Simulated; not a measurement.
# InCl3 (model cell, started as ReO3 type): phonons and vibrational spectra, part 2 of 2

Wanted: phonon frequencies of InCl3 (model cell, started as ReO3 type) and what follows from them.

DFT PBEsol, scalar-relativistic, plane waves, PAW.

So far. Step 3 (Tight relaxation): The forces vanish by symmetry and the pressure is 0.005 GPa, within the tolerances set. The cell now holds 31.70 Å³/atom. Step 4 (Modes at Γ): Before it was imposed, the acoustic sum rule was missed by 2.1e-5 eV/Å². Small misses are needed for a sound result but don't prove that mesh and cutoff are converged. The lowest optical mode is imaginary, 55.4i cm⁻¹, so the energy falls along it. The relaxed cell has a = 5.024 Å (conventional setting).

The structure was built from a prototype and need not be the compound's stable phase.

**5. Response at finite wavevector**

Stability and thermal properties need the whole zone. Linear response on a 2×2×2 q mesh gives force constants as far as a supercell of that size would.

The input, input.yaml:

```yaml
crystal:
  lattice:
    - [5.0239648185, 0.0, 0.0]
    - [0.0, 5.0239648185, 0.0]
    - [0.0, 0.0, 5.0239648185]
  atoms:
    - { symbol: In, position: [0.0, 0.0, 0.0] }
    - { symbol: Cl, position: [0.5, 0.0, 0.0] }
    - { symbol: Cl, position: [0.0, 0.5, 0.0] }
    - { symbol: Cl, position: [0.0, 0.0, 0.5] }
kpoints:
  mp_grid: { grid: [8, 8, 8] }
hamiltonian:
  xc: pbesol
scf:
  occupations: { method: methfessel_paxton, width: 0.2 }
output:
  eigenvalues: true
phonons:
  method: dfpt
  qmesh: [2, 2, 2]
  temperatures: { t_max: 1000, t_step: 50 }
  qpath:
    path:
      - [[0.0, 0.0, 0.0], [0.0, 0.5, 0.0], [0.5, 0.5, 0.0], [0.0, 0.0, 0.0], [0.5, 0.5, 0.5], [0.0, 0.5, 0.0]]
      - [[0.5, 0.5, 0.5], [0.5, 0.5, 0.0]]
    npoints: 10
```

Started as:

```console
$ dft run input.yaml --threads 4 --pin off --max-ram 7168MiB --backend cpu --events-out ev --progress --plain --runs-dir out
```

Numbers of over 12 decimals in the logs are rounded to 6 here.

The program printed:

```text
[...]
Crystal: 4 atoms, lattice volume = 126.806 Å³
Basis set: ecut = 420 eV, 2517 PW (Γ), exchange–correlation on 72×72×72 points (8 copies of the dense FFT grid, shifted against one another)
Bands: 21, of which v1, the nominal top of the filled ones, is band 17 counted from 1 (16 counted from 0)
Symmetry: 48 space group operations
k-points: 35 of 512
[...]
SCF iter   1: F=—  HF=-8711.372862 eV  |F-HF|=—  |Δ(HF+E_count)|=         —  Δρ=3.68e-3  dr2=2.02e-2  ethr=1.77e-3  ⟨swp⟩=5.7  Hψ=3622  notcnv=0
[...]
SCF iter   9: F=-8711.367710 eV  HF=-8711.367710 eV  |F-HF|=0.00e0  |Δ(HF+E_count)|=  9.09e-12  S|Δr|=    0.00e0  Δρ=3.57e-8  dr2=9.28e-13  ethr=1.00e-12  ⟨swp⟩=6.3  Hψ=3595  notcnv=0
SCF 1 converged in 9 iterations: F = -8711.367710 eV  dr2 = 9.28e-13
[...]
SCF iter   3: F=-8711.367710 eV  HF=-8711.367710 eV  |F-HF|=3.64e-12  |Δ(HF+E_count)|=  7.28e-12  S|Δr|=    0.00e0  Δρ=1.11e-7  dr2=9.75e-12  ethr=1.00e-12  ⟨swp⟩=3.6  Hψ=2333  notcnv=0
SCF 2 converged in 3 iterations: F = -8711.367710 eV  dr2 = 9.75e-12
phonons: the bands overlap, so this run is a metal and interpolates without the dipole-dipole term. If the crystal is really an insulator or semiconductor, its LO-TO splitting is missing
NSCF: frozen V_eff on 35 k-points
[...]
DFPT response loops at q = (0, 0, 0) (fractional): preconditioner auto → none (partly filled bands, converged f_vac=0.239); β = 0.50; Broyden in place of MSR1
[...]
SCF converged after 9 iterations
[...]
Free energy (F): -8711.367710 eV
[...]
Internal energy: -8711.375683 eV  (E = F + TS)
E sigma→0 (E₀):  -8711.369703 eV
Entropy (-TS):   0.007974 eV (1.993 meV/atom)
Fermi energy:    0.686978 eV
[...]
--- Band table (eV; the first three rows and the last of 35) ---
  k-point 0: bands = [... 13 lower, -0.0864, -0.0602, -0.0602, -0.0602, 0.1188, 7.2036, 9.5666, 9.5666]
  k-point 1: bands = [... 13 lower, -0.1157, -0.1064, -0.0674, -0.0674, 0.7718, 7.3598, 9.6081, 9.6327]
  k-point 2: bands = [... 13 lower, -0.2067, -0.1538, -0.0662, -0.0662, 1.8026, 7.7933, 9.7171, 9.8229]
  k-point 34: bands = [... 13 lower, -0.3530, 0.6236, 0.6236, 0.6236, 5.8746, 5.8746, 5.8746, 7.5660]
--- Phonons (Γ-DFPT): 3 representative perturbations + reference (Σ response iterations 10) ---
  ASR residual: 1.754e-5 → 0.000e0 eV/Å²; symmetrization residual: 6.019e-6 eV/Å²
  ASR residual per site (eV/Å²): 1.75e-5 1.11e-5 1.11e-5 1.11e-5
[...]
--- Phonons (arbitrary-q DFPT): 4 irreducible q on the 2×2×2 mesh ---
  q = [0.0000, 0.0000, 0.0000] (star 1, of the zone-centre solve; hermiticity 1.62e-6, symmetrization 4.29e-12): -55.44 -55.44 -55.44 -37.38 -37.38 -37.38 0.00 0.00 0.00 261.87 261.87 261.87
  q = [0.0000, 0.0000, -0.5000] (star 3, 7 solved perturbations in 775 linear systems a pass and spin channel, the states on 125 of 512 k-point pairs; hermiticity 7.51e-7, symmetrization 1.54e-12): -47.17 -47.17 -38.30 -23.22 -23.22 36.12 36.12 36.31 164.23 266.39 266.39 279.47
[...]
sum rule: each row above includes the acoustic sum rule's correction from the zone centre's row sums; it moved no ω² by more than (0.29 cm⁻¹)²
  mesh force constants: q→R imaginary residual 2.70e-47; ASR residual 1.754e-5 → 0.000e0 eV/Å²; symmetrization residual 6.217e-15 eV/Å²
  interpolated dispersion: 62 rows × 12 modes
  density of states and harmonic sums: on the 12×12×12 q-mesh, interpolated from the force constants of a 2×2×2 supercell (no non-analytic term)
  largest difference from the sums on the solved wave vectors: F 3.40e-1 eV, S 4.69e-4 and C_V 1.29e-4 eV/K
  zero-point energy: 0.073813 eV/cell   skipped modes (ω ≤ 0): 335, of them read as no rigid motion or as one in doubt: 332 (3.748e0 modes/cell left out, lowest -89.66 cm⁻¹)   left out of the sums: 3.12e-1 of the cell's modes: C_V's classical limit lies that fraction below 3 k_B per atom; for a crystal, a wire or a layer, F and S can be off by more, and a phonons.interpolated_qmesh denser along its periods is the remedy for the sampling
```

Wall time 1.9 min (4 threads of Arm Neoverse V2, shared host); peak memory 1.1 GiB.

This step gave:

```
sum-rule residual before enforcement                    : 1.75e-5 eV/Å²
lowest frequency on the path                            : -89.66 cm⁻¹
highest frequency on the path or at a solved wavevector : 337.4 cm⁻¹
lowest mode on the q mesh (acoustic modes at Γ apart)   : -89.66 cm⁻¹
```

Frequencies (cm⁻¹) solved at each irreducible wavevector; negative means imaginary. Frequencies by wavevector, by row:

| q in reciprocal lattice units | star | mode 1 | mode 2 | mode 3 | mode 4 | mode 10 | mode 11 | mode 12 |
| --- | --- | --- | --- | --- | --- | --- | --- | --- |
| 0 0 0 | 1 | -55.4 | -55.4 | -55.4 | -37.4 | 261.9 | 261.9 | 261.9 |
| 0 0 -0.5 | 3 | -47.2 | -47.2 | -38.3 | -23.2 | 266.4 | 266.4 | 279.5 |
| 0 -0.5 -0.5 | 3 | -89.7 | -23.1 | -23.1 | -18.2 | 165.1 | 272 | 318.9 |
| -0.5 -0.5 -0.5 | 1 | -89.2 | -89.2 | -89.2 | 77 | 169.6 | 169.6 | 337.4 |

Interpolated from a 2×2×2 q mesh. Phonon branches along the path, in cm⁻¹:

| point | branch 1 | branch 2 | branch 3 | branch 4 | branch 9 | branch 10 | branch 11 | branch 12 |
| --- | --- | --- | --- | --- | --- | --- | --- | --- |
| Γ | -55 | -55 | -55 | -37 | 0 | 262 | 262 | 262 |
| halfway | -51 | -51 | -38 | -33 | 113 | 264 | 264 | 271 |
| X | -47 | -47 | -38 | -23 | 164 | 266 | 266 | 280 |
| halfway | -76 | -38 | -34 | -23 | 165 | 201 | 269 | 311 |
| M | -90 | -23 | -23 | -18 | 165 | 165 | 272 | 319 |
| halfway | -67 | -44 | -33 | -31 | 120 | 227 | 267 | 299 |
| Γ | -55 | -55 | -55 | -37 | 0 | 262 | 262 | 262 |
| halfway | -68 | -66 | -66 | 50 | 124 | 226 | 226 | 320 |
| R | -89 | -89 | -89 | 77 | 170 | 170 | 170 | 337 |
| halfway | -77 | -73 | -66 | 50 | 166 | 188 | 224 | 329 |
| X | -47 | -47 | -38 | -23 | 164 | 266 | 266 | 280 |
| jump to R | -89 | -89 | -89 | 77 | 170 | 170 | 170 | 337 |
| halfway | -89 | -75 | -75 | 65 | 167 | 167 | 210 | 335 |
| M | -90 | -23 | -23 | -18 | 165 | 165 | 272 | 319 |

Tetrahedra on a 12×12×12 mesh, mean over bins of 5 cm-1. Interpolated from a 2×2×2 q mesh. Phonon density of states against wavenumber; read off at these points:

| wavenumber (cm⁻¹) | phonon density of states (1/cm⁻¹/cell) |
| --- | --- |
| -92 | 2.0e-5 |
| -78 | 0.0460 |
| -62 | 0.0526 |
| -48 | 0.0924 |
| -32 | 0.0340 |
| -18 | 0.0166 |
| -2 | 0.0149 |
| 12 | 0.0149 |
| 28 | 0.0235 |
| 42 | 0.0537 |
| 52 | 0.0664 |
| 58 | 0.0624 |
| 72 | 0.063 |
| 88 | 0.0170 |
| 102 | 0.0183 |
| 118 | 0.0216 |
| 128 | 0.0586 |
| 142 | 0.0132 |
| 158 | 0.0314 |
| 162 | 0.0522 |
| 172 | 0.0175 |
| 188 | 0.0122 |
| 202 | 0.0128 |
| 218 | 0.0143 |
| 232 | 0.0168 |
| 248 | 0.0231 |
| 262 | 0.0597 |
| 278 | 0.0046 |
| 292 | 0.0108 |
| 308 | 0.0173 |
| 322 | 0.0224 |
| 338 | 0.0111 |

The partial phonon density of states has structure finer than the step of the table below, so its rows give means over 10 cm⁻¹, whole bins alone (the curve runs from -98.7 to 358 cm⁻¹). Peaks (cm⁻¹: height): Cl -64.3: 0.0635, -50.0: 0.106, 56.2: 0.0520, 127.9: 0.0269, 259.9: 0.0454, 317.3: 0.0234; In 53.3: 0.0253, 84.9: 0.0348, 110.7: 0.0268, 127.9: 0.0225, 148.0: 0.0288, 162.4: 0.0518.

Phonopy on the run's constants, 11x11x11 mesh, Gaussian sigma 3.3 cm-1. Interpolated from a 2×2×2 q mesh. Table of partial phonon density of states by wavenumber; means over each step; values in 1/cm⁻¹/cell:

| wavenumber (cm⁻¹) | Cl | In |
| --- | --- | --- |
| -90 | 0.0197 | 1.1e-6 |
| -80 | 0.0449 | 1.5e-5 |
| -70 | 0.0482 | 5.2e-5 |
| -60 | 0.0510 | 8.7e-4 |
| -50 | 0.0834 | 0.00478 |
| -40 | 0.0426 | 0.00276 |
| -30 | 0.0387 | 0.00101 |
| -20 | 0.0348 | 0.00103 |
| -10 | 0.00638 | 1.4e-4 |
| 0 | 2.0e-4 | 1.2e-4 |
| 10 | 0.00354 | 8.4e-4 |
| 20 | 0.0161 | 0.00241 |
| 30 | 0.0311 | 0.00616 |
| 40 | 0.0363 | 0.0135 |
| 50 | 0.0419 | 0.0229 |
| 60 | 0.0458 | 0.0162 |
| 70 | 0.0460 | 0.00365 |
| 80 | 0.0210 | 0.0214 |
| 90 | 0.00396 | 0.0202 |
| 100 | 7.7e-4 | 0.00349 |
| 110 | 0.00628 | 0.0206 |
| 120 | 0.00767 | 0.0189 |
| 130 | 0.0173 | 0.0151 |
| 140 | 0.00112 | 0.00596 |
| 150 | 0.00117 | 0.0210 |
| 160 | 0.00129 | 0.0331 |
| 170 | 0.00416 | 0.0253 |
| 180 | 0.00553 | 0.00682 |
| 190 | 0.00810 | 0.00435 |
| 200 | 0.00954 | 0.00329 |
| 210 | 0.00954 | 0.00282 |
| 220 | 0.0122 | 0.00267 |
| 230 | 0.0129 | 0.00234 |
| 240 | 0.0183 | 0.00308 |
| 250 | 0.0172 | 0.00254 |
| 260 | 0.0375 | 0.00512 |
| 270 | 0.0191 | 0.00238 |
| 280 | 0.00600 | 5.1e-4 |
| 290 | 0.00902 | 5.4e-4 |
| 300 | 0.0126 | 5.7e-4 |
| 310 | 0.0183 | 5.7e-4 |
| 320 | 0.0222 | 4.6e-4 |
| 330 | 0.0192 | 2.8e-4 |
| 340 | 0.00689 | 5.9e-5 |
| 350 | 8.0e-5 | 5.0e-7 |

Symmetry leaves 4 wavevectors to solve. The lowest mode among them, the acoustic zeros apart, lies at q = (0, -0.5, -0.5) and is imaginary, 89.7i cm⁻¹, so the energy falls along it.

**6. Another isotope, element Cl, natural mass 35.45 amu**

An isotope changes the mass and not the force constants, so no new electronic calculation is needed; the shifts show which modes move this element.

The same force constants with the mass of Cl changed from 35.450 to 36.966 u (phonopy, no LO-TO term). Both lists are sorted by frequency; levels can cross, so a row need not hold one and the same mode. Modes under 3 cm⁻¹ are left out. Isotope shifts, by row, the first 40 of 45 rows:

| q | rank | natural mass (cm⁻¹) | changed mass (cm⁻¹) |
| --- | --- | --- | --- |
| 0 0 0 | 1 | -55.44 | -54.68 |
| 0 0 0 | 2 | -55.44 | -54.68 |
| 0 0 0 | 3 | -55.44 | -54.68 |
| 0 0 0 | 4 | -37.38 | -36.61 |
| 0 0 0 | 5 | -37.38 | -36.61 |
| 0 0 0 | 6 | -37.38 | -36.61 |
| 0 0 0 | 10 | 261.9 | 257.2 |
| 0 0 0 | 11 | 261.9 | 257.2 |
| 0 0 0 | 12 | 261.9 | 257.2 |
| 0 0 -0.5 | 1 | -47.17 | -46.36 |
| 0 0 -0.5 | 2 | -47.17 | -46.36 |
| 0 0 -0.5 | 3 | -38.3 | -37.5 |
| 0 0 -0.5 | 4 | -23.22 | -22.74 |
| 0 0 -0.5 | 5 | -23.22 | -22.74 |
| 0 0 -0.5 | 6 | 36.11 | 35.56 |
| 0 0 -0.5 | 7 | 36.11 | 35.9 |
| 0 0 -0.5 | 8 | 36.31 | 35.9 |
| 0 0 -0.5 | 9 | 164.2 | 164.2 |
| 0 0 -0.5 | 10 | 266.4 | 261.5 |
| 0 0 -0.5 | 11 | 266.4 | 261.5 |
| 0 0 -0.5 | 12 | 279.5 | 273.7 |
| 0 -0.5 -0.5 | 1 | -89.66 | -87.8 |
| 0 -0.5 -0.5 | 2 | -23.09 | -22.61 |
| 0 -0.5 -0.5 | 3 | -23.09 | -22.61 |
| 0 -0.5 -0.5 | 4 | -18.18 | -17.81 |
| 0 -0.5 -0.5 | 5 | -18.18 | -17.81 |
| 0 -0.5 -0.5 | 6 | 49.63 | 49.53 |
| 0 -0.5 -0.5 | 7 | 78.46 | 76.84 |
| 0 -0.5 -0.5 | 8 | 127.5 | 124.8 |
| 0 -0.5 -0.5 | 9 | 165.1 | 165.1 |
| 0 -0.5 -0.5 | 10 | 165.1 | 165.1 |
| 0 -0.5 -0.5 | 11 | 272 | 266.9 |
| 0 -0.5 -0.5 | 12 | 318.9 | 312.3 |
| -0.5 -0.5 -0.5 | 1 | -89.16 | -87.31 |
| -0.5 -0.5 -0.5 | 2 | -89.16 | -87.31 |
| -0.5 -0.5 -0.5 | 3 | -89.16 | -87.31 |
| -0.5 -0.5 -0.5 | 4 | 76.98 | 75.38 |
| -0.5 -0.5 -0.5 | 5 | 76.98 | 75.38 |
| -0.5 -0.5 -0.5 | 6 | 76.98 | 75.38 |
| -0.5 -0.5 -0.5 | 7 | 124.9 | 122.3 |

A mode of this element alone would shift by -2.07 %. The highest zone-centre frequency without the field goes from 261.9 to 257.2 cm⁻¹ (-1.8 %).

**7. Another isotope, element In, natural mass 114.818 amu**

The same for In, from 114.82 to 112.90 u.

A mode of this element alone would shift by +0.84 %. The highest zone-centre frequency without the field goes from 261.9 to 262.2 cm⁻¹ (+0.1 %).

**8. What came out**

```json
{"space group after relaxation (within 0.01 Å)": "Pm-3m", "volume per atom": "31.7 Å³", "electronic character": "no gap on this mesh", "highest optical mode at the zone centre (no LO-TO term)": "262 cm⁻¹", "lowest optical zone-centre mode": "-55.4 cm⁻¹", "lowest mode on the q mesh (acoustic modes at Γ apart)": "-89.7 cm⁻¹", "highest frequency on the path or at a solved wavevector": "337 cm⁻¹", "imaginary modes on the 2×2×2 q mesh": "yes"}
```

**Reading.** Modes are clearly imaginary (beyond 10i cm⁻¹) at 4 of the 4 irreducible wavevectors, most at q = (0, -0.5, -0.5) (89.7i cm⁻¹), so this structure is not a minimum of the energy. The optical modes at Γ span -55 to 262 cm⁻¹ (negative means imaginary). The highest mode in this list at Γ, 261.9 cm⁻¹, is mostly motion of Cl (86 % of the kinetic energy). With no gap, or one that is small against the smearing, the frequencies hang on the k mesh and the smearing, most of all near Kohn anomalies. A semilocal functional can close a gap that the real compound would have, so the metallic treatment may be an artefact of the level. The starting cell was built on a prototype and not taken from a measurement, so the phase need not exist. These are harmonic frequencies at zero temperature: anharmonic shifts, linewidths and thermal expansion are left out.

[Logs are printed without paths, hosts, clocks, repeated set-up lines and the standing remarks that a program may print on its own settings, such as how far it seeks lower states.]

[Hosts, paths, dates, database ids (printed as entryN), source tags and the programs' standing remarks are cut or masked in the printed files.]
